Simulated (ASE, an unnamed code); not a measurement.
# CdSe/MgSe superlattice along [111] (30 atoms): geometry optimisation, part 2 of 2

How does CdSe/MgSe superlattice along [111] (30 atoms) relax, and what do bonds, charges and levels look like afterwards?

unnamed code; Kohn-Sham DFT, PBE, PAW (set soft_2, large core), plane waves.

The cell: 9 Cd, 15 Se and 6 Mg. The cell is under 6 Å thick along two periodic directions. The host structure and its lattice constant were typed by rule, without a check against the phase diagram.

So far. Step 3 (Relaxation): The relaxation changed the energy by -46.1 meV/atom, and atoms moved by 0.14 Å r.m.s., 0.26 Å at most.

### Step 5. Single point at the relaxed geometry

The electronic structure is read at the final geometry, in a run of its own.

Input file input.yaml:

```yaml
crystal:
  lattice:
    - [4.23097, 0.0, 0.0]
    - [-2.11549, 3.66413, 0.0]
    - [0.0, 0.0, 52.10156]
  atoms:
    - { symbol: Cd, position: [0.99221, 0.99975, 0.99965] }
    - { symbol: Se, position: [0.99244, 0.0009, 0.04997] }
    - { symbol: Cd, position: [0.32577, 0.66756, 0.06799] }
    - { symbol: Se, position: [0.32664, 0.66936, 0.11835] }
    [... 20 atom lines left out ...]
    - { symbol: Mg, position: [0.00014, 0.99894, 0.80471] }
    - { symbol: Se, position: [0.99373, 0.99661, 0.85359] }
    - { symbol: Mg, position: [0.32693, 0.66329, 0.86882] }
    - { symbol: Se, position: [0.32619, 0.6662, 0.9177] }
    - { symbol: Mg, position: [0.6594, 0.3329, 0.93275] }
    - { symbol: Se, position: [0.65893, 0.3331, 0.98153] }
kpoints:
  mp_grid: { grid: [4, 4, 1] }
hamiltonian:
  xc: pbe
  pseudopotentials: { kind: paw, core: large }
scf:
  occupations: { method: gaussian, width: 0.025 }
output:
  forces: true
  stress: true
  populations: true
  dos:
    method: { smearing: { sigma: 0.08 } }
    de: 0.1
    projected:
      site_lists:
        Cd: [Cd]
        Mg: [Mg]
        Se: [Se]
        CdSe: [0, 1, 2, 3, 4, 5, 6, 7, 8, 9, 10, 11, 12, 13, 14, 15, 16, 17]
        MgSe: [18, 19, 20, 21, 22, 23, 24, 25, 26, 27, 28, 29]
  eigenvalues: true
  write_density: true
  write_potential: true
  volumetric_format: npy
```

Run with:

```
$ dft run input.yaml --threads 32 --pin off --max-ram 143360MiB --backend cuda --events-out ev --progress --plain --runs-dir out
```

Numbers of over 12 decimals in the logs are rounded to 6 here.

The program printed:

```text
[...]
GPU FFT provider: cuFFT
GPU libraries: cuBLAS 13.8.1, cuFFT 12.4.0, cuSOLVER 12.3.2
[...]
Crystal: 30 atoms, lattice volume = 807.721 Å³
Basis set: ecut = 420 eV, 15697 PW (Γ), exchange–correlation on 60×60×720 points (8 copies of the dense FFT grid, shifted against one another)
Bands: 198, of which v1, the nominal top of the filled ones, is band 165 counted from 1 (164 counted from 0)
Symmetry: 1 space group operations
[...]
k-points: 10 of 16 (time reversal used)
[...]
GPU buffer pool allocated for 324000 grid points (all kernels)
[...]
SCF iter   1: F=—  HF=-124533.112312 eV  |F-HF|=—  |Δ(HF+E_count)|=         —  Δρ=2.95e-2  dr2=6.69e0  ethr=3.10e-3  ⟨swp⟩=9.0  Hψ=8649  notcnv=0  defer=108
[...]
SCF iter  10: F=-124531.647588 eV  HF=-124531.647588 eV  |F-HF|=1.42e-8  |Δ(HF+E_count)|=   2.51e-7  Δρ=1.81e-6  dr2=3.83e-8  ethr=3.03e-11  ⟨swp⟩=27.8  Hψ=25255  notcnv=0
SCF 1 converged in 10 iterations: F = -124531.647588 eV  dr2 = 3.83e-8
  Residual-converged pass: ⟨swp⟩=1.0  Hψ=2020  notcnv=0  max |occ|·‖R‖ = 7.0e-9 eV (tolerance 1.0e-8 eV)  dr2=3.83e-8  dr2_onsite=5.06e-9  max |Δocc| = 3.4e-99
[...]
SCF converged after 10 iterations
Free energy (F): -124531.647588 eV
[...]
Internal energy: -124531.647588 eV  (E = F + TS)
E sigma→0 (E₀):  -124531.647588 eV
Fermi energy:    6.189961 eV
[...]
--- Forces (eV/Å), atoms counted from 1 ---
[... 30 lines of forces left out ...]
  max |Σ_I F_I| component: 8.90e-6 eV/Å
--- Stress (GPa, compression-positive) ---
        3.376103      -0.000612       0.001013
       -0.000612       3.374775      -0.000730
        0.001013      -0.000730       2.950311
  P = ⅓ Tr σ = 3.2337 GPa (32.337 kbar)
--- Band table (eV; the first three rows and the last of 10) ---
--- Löwdin populations: 30 sites ---
  site symbol       q [e]
[... 30 lines, one an atom, left out ...]
  spilling = 0.007673 (of n_electrons = 330.000000)
```

Elapsed: 2.4 s, on 1 × NVIDIA GB200 with 32 threads of Arm Neoverse V2, shared host; peak memory 1.5 GiB.

That memory is the host's; the program planned up to 23.4 GiB on the GPU.

Read from the output:

```yaml
free_energy: -124531.6476 eV
free_energy_per_atom: -4151.0549 eV/atom
scf_cycles: 10
pressure: 3.234 GPa
r_m_s_force_component: 0.00515 eV/Å
longest_force: 0.02305 eV/Å
fermi_energy: 6.19 eV
spacing_of_highest_filled_and_lowest_empty_level: 0.7344 eV
spilling_of_the_projection: 0.007673
```

Löwdin charges by element (they lack the spilled electrons, 0.084 e an atom on average):

```
element  coordination  atoms  mean charge (e)  spread  least   most
     Cd           all      9             1.26  0.0017   1.25   1.26
     Mg           all      6             1.41  0.0017   1.41   1.41
     Se           all     15            -1.15   0.102  -1.28  -1.06
```

By region:

```
region  atoms  mean length of the force (eV/Å)
  CdSe     18                            0.006
  MgSe     12                            0.009
```

Density of states as counts of states in windows of 1 eV (from the Fermi level), total and some projections:

```
from (eV)  to (eV)  total  CdSe  Cd d  MgSe  Cd s  Se s
      -14      -13    0.7   0.7   0.0   0.0   0.2   0.5
      -13      -12   29.2  17.4   1.2  11.8   1.4  25.3
      -12       -9    0.0   0.0   0.0   0.0   0.0   0.0
       -9       -8   60.9  60.7  58.4   0.2   0.1   0.1
       -8       -7   29.1  28.9  27.8   0.2   0.2   0.9
       -7       -6    0.0   0.0   0.0   0.0   0.0   0.0
       -6       -5    0.1   0.1   0.0   0.0   0.0   0.0
       -5       -4   18.0  12.8   0.4   5.0   3.8   0.4
       -4       -3   11.5   4.0   0.2   7.3   0.7   0.5
       -3       -2   29.7  16.9   0.8  11.8   0.6   0.3
       -2       -1   26.0  15.0   0.8  10.2   0.1   0.0
       -1        0    4.8   4.0   0.3   0.6   0.0   0.0
        0        1    0.2   0.2   0.0   0.0   0.1   0.1
        1        2    1.3   1.0   0.0   0.2   0.6   0.2
        2        3    6.8   3.4   0.0   0.9   2.1   0.5
        3        4   21.2   7.3   0.0   2.9   4.5   0.6
        4        5   13.9   2.9   0.0   2.0   1.6   0.2
```

The curve was stored every 0.10 eV, coarse against its broadening of 0.08 eV, so these counts are rough.

The stored curve holds about 210 of the 330 electrons; the rest, give or take the few that broadening carries across the Fermi level, lie in deeper levels below its range.

Not all projections were asked for or kept, so they needn't add up to the total.

The levels nearest the highest filled one (over half full), pooled over k-points and spins:

```
level less the highest filled one (eV)  occupation
                                -0.204           2
                                -0.204           2
                                -0.108           2
                                -0.108           2
                                -0.001           2
                                     0           2
                                 0.734           0
                                  1.16           0
                                  1.53           0
                                  1.94           0
                                  2.02           0
                                  2.25           0
```

Planar average of the electrostatic potential energy along the normal, with the Fermi level as zero, after a running mean with a triangular window 4 Å wide at its base:

```
height (Å)  potential energy (eV)
       0.0                  -3.35
       1.4                  -1.33
       3.0                  -4.17
       4.5                  -1.41
       5.9                  -3.49
       7.4                  -2.83
       9.0                  -2.13
      10.4                  -3.97
      11.9                  -1.31
      13.3                  -4.05
      14.9                  -1.96
      16.4                  -2.89
      17.8                  -3.56
      19.2                  -1.49
      20.8                  -4.34
      22.3                  -1.60
      23.7                  -3.63
      25.2                  -3.05
      26.8                  -2.26
      28.2                  -4.20
      29.7                  -1.65
      31.1                  -4.57
      32.7                  -2.59
      34.2                  -3.97
      35.6                  -3.43
      37.0                  -2.83
      38.6                  -4.06
      40.1                  -2.25
      41.5                  -4.61
      43.0                  -2.08
      44.6                  -4.48
      46.0                  -2.41
      47.5                  -3.64
      48.9                  -3.26
      50.5                  -2.52
      52.0                  -3.64
```

Mean Löwdin charges: Cd +1.26, Mg +1.41, Se -1.15 e (they miss 0.77 % of the electrons, so they add up to more than the cell's charge).

A closer look about Se24, whose charge lies farthest from its element's mean: 17 atoms, nearest first, numbered in the order of the input, with positions taken from that point.

```
atom      x      y      z  distance (Å)  bonds  Löwdin charge (e)
Se24   0.00   0.00   0.00          0.00      4              -1.28
Mg23   0.01   0.00  -2.55          2.55      4               1.41
Mg25   2.12  -1.22   0.80          2.57      4               1.41
Mg25  -2.12  -1.22   0.80          2.57      4               1.41
Mg25   0.00   2.44   0.80          2.57      4               1.41
Se26   2.09  -1.23   3.34          4.13      4              -1.28
Se22  -2.11   1.22  -3.34          4.13      4              -1.28
Se26  -0.02   2.43   3.34          4.13      4              -1.28
Se22   2.12   1.22  -3.34          4.14      4              -1.28
Se22   0.01  -2.45  -3.34          4.14      4              -1.28
Se26  -2.14  -1.23   3.34          4.15      4              -1.28
Se24  -2.12  -3.66   0.00          4.23      4              -1.28
Se24   2.12   3.66   0.00          4.23      4              -1.28
Se24  -4.23   0.00   0.00          4.23      4              -1.28
Se24   4.23   0.00   0.00          4.23      4              -1.28
Se24   2.12  -3.66   0.00          4.23      4              -1.28
Se24  -2.12   3.66   0.00          4.23      4              -1.28
```

The column of bonds counts only the pairs Se-Cd within 3.02 Å, Se-Mg within 2.98 Å; other neighbours, such as metal atoms beside each other in a compound, aren't counted, and periodic images can show an atom twice.

### Step 6. Other settings

This functional strengthens the gradient correction of exchange, which tends to weaken binding against PBE. Changed here: crystal.symmetry.detect = false, hamiltonian.xc = "rpbe", scf.occupations.method = "methfessel_paxton" and scf.occupations.width = 0.001.

This step: Kohn-Sham DFT, RPBE, PAW (set soft_2, large core), plane waves (unnamed code).

Input file input.yaml:

```yaml
crystal:
  lattice:
    - [4.23097, 0.0, 0.0]
    - [-2.11549, 3.66413, 0.0]
    - [0.0, 0.0, 52.10156]
  atoms:
    [... the 30 atom lines of step 2 ...]
  symmetry: { detect: false }
kpoints:
  mp_grid: { grid: [4, 4, 1] }
hamiltonian:
  xc: rpbe
  pseudopotentials: { kind: paw, core: large }
scf:
  occupations: { method: methfessel_paxton, width: 0.001 }
output:
  forces: true
  stress: true
  populations: true
  dos:
    method: { smearing: { sigma: 0.1 } }
    de: 0.1
    projected:
      site_lists:
        Cd: [Cd]
        Mg: [Mg]
        Se: [Se]
        CdSe: [0, 1, 2, 3, 4, 5, 6, 7, 8, 9, 10, 11, 12, 13, 14, 15, 16, 17]
        MgSe: [18, 19, 20, 21, 22, 23, 24, 25, 26, 27, 28, 29]
  eigenvalues: true
```

The program printed:

```text
[...]
GPU FFT provider: cuFFT
GPU libraries: cuBLAS 13.8.1, cuFFT 12.4.0, cuSOLVER 12.3.2
[...]
Crystal: 30 atoms, lattice volume = 807.721 Å³
Basis set: ecut = 420 eV, 15697 PW (Γ), exchange–correlation on 60×60×720 points (8 copies of the dense FFT grid, shifted against one another)
Bands: 198, of which v1, the nominal top of the filled ones, is band 165 counted from 1 (164 counted from 0)
Symmetry: 1 space group operations
k-points: 10 of 16 (time reversal used)
[...]
GPU buffer pool allocated for 324000 grid points (all kernels)
[...]
SCF iter   1: F=—  HF=-124713.453547 eV  |F-HF|=—  |Δ(HF+E_count)|=         —  Δρ=3.14e-2  dr2=8.14e0  ethr=3.10e-3
[...]
SCF iter   9: F=—  HF=-124712.056872 eV  |F-HF|=—  |Δ(HF+E_count)|=   1.15e-5  S|Δr|=    0.00e0  Δρ=6.29e-6  dr2=5.17e-7  ethr=2.48e-9
SCF iter  10: F=-124712.056874 eV  HF=-124712.056874 eV  |F-HF|=2.03e-7  |Δ(HF+E_count)|=   1.89e-6  S|Δr|=    0.00e0  Δρ=2.44e-6  dr2=9.25e-8  ethr=3.03e-11
SCF 1 converged in 10 iterations: F = -124712.056874 eV  dr2 = 9.25e-8
[...]
SCF converged after 10 iterations
Stability not checked: this state was not tested for a lower state beside it, because cold or Methfessel-Paxton smearing, or corrected tetrahedra, fill the levels in a way that the test cannot read (fill_not_monotonic; see scf.lower_state_search)
Free energy (F): -124712.056874 eV
[...]
Internal energy: -124712.056874 eV  (E = F + TS)
E sigma→0 (E₀):  -124712.056874 eV
Fermi energy:    6.329505 eV
Step filling:    the computed levels leave a gap of 0.7415 eV = 741.5 smearing widths at the electron count; against every level under it full and every level over it empty, smearing changes F+E_penalty+E_count by +0.00e0 meV and its σ→0 estimate by +0.00e0 meV
[...]
Σ components = -124712.056874   (vs F -124712.056874, Δ=0.00e0)
--- Forces (eV/Å), atoms counted from 1 ---
[... 30 lines of forces left out ...]
  max |Σ_I F_I| component: 3.85e-5 eV/Å
--- Stress (GPa, compression-positive) ---
        6.234007       0.011897      -0.067279
        0.011897       5.588357      -0.151827
       -0.067279      -0.151827       5.462973
  P = ⅓ Tr σ = 5.7618 GPa (57.618 kbar)
--- Band table (eV; the first three rows and the last of 10) ---
--- Löwdin populations: 30 sites ---
  site symbol       q [e]
[... 30 lines, one an atom, left out ...]
  spilling = 0.007486 (of n_electrons = 330.000000)
```

The job ended after 2.3 s (1 × NVIDIA GB200 with 32 threads; peak memory 1.6 GiB; 10 s of CPU time).

That memory is the host's; the program planned up to 23.4 GiB on the GPU.

Geometry and reference: those of the single point at the start.

Forces differ from those of the single point at the start by 17 meV/Å r.m.s., 3.0 % of their size; the pressure by +1.8 GPa and the gap by +0.14 eV.

### Step 7. Summary of results

```yaml
energy_change_in_the_relaxation: -46.07 meV/atom
r_m_s_displacement: 0.136 Å
largest_displacement: 0.256 Å
free_energy_per_atom: -4151.0549 eV/atom
density: 4.815 g/cm³
pressure: 3.234 GPa
r_m_s_force_component: 0.00515 eV/Å
spacing_of_highest_filled_and_lowest_empty_level: 0.7344 eV
wall_time_of_the_4_dft_runs: 11 s
```

**Reading.** Relaxation lowers the energy by 46.1 meV/atom and moves atoms by 0.14 Å r.m.s.; the r.m.s. force component goes from 0.57 to 0.0052 eV/Å, the pressure goes from 3.9 to 3.2 GPa, and the gap from 0.597 to 0.734 eV. By the final cutoffs no bond was broken or made. The r.m.s. move is of the size of the random displacements put into the start (0.121 Å r.m.s. in three dimensions). From the first step to the last the energy fell by 1.382 eV, and the largest move was 0.26 Å (Se16). The Se-Mg bonds change most in mean length: from 2.570 Å (spread 0.111) to 2.562 Å (spread 0.010). By these cutoffs all Cd atoms have 4, all Mg atoms have 4 and all Se atoms have 4 bonded neighbours. The highest filled and lowest empty levels differ by 0.734 eV on the run's k-points; the mesh holds the band edges only if they fold onto it, so the gap at this level can be narrower or closed, while semilocal functionals tend to narrow gaps against experiment.

**Limits.** The pressure of 3.2 GPa says that the cell would expand at this level of theory.

[Logs are printed without paths, hosts, clocks, repeated set-up lines and the standing remarks that a program may print on its own settings, such as how far it seeks lower states.]

[Hosts, paths, dates, database ids (printed as entryN), source tags and the programs' standing remarks are cut or masked in the printed files.]
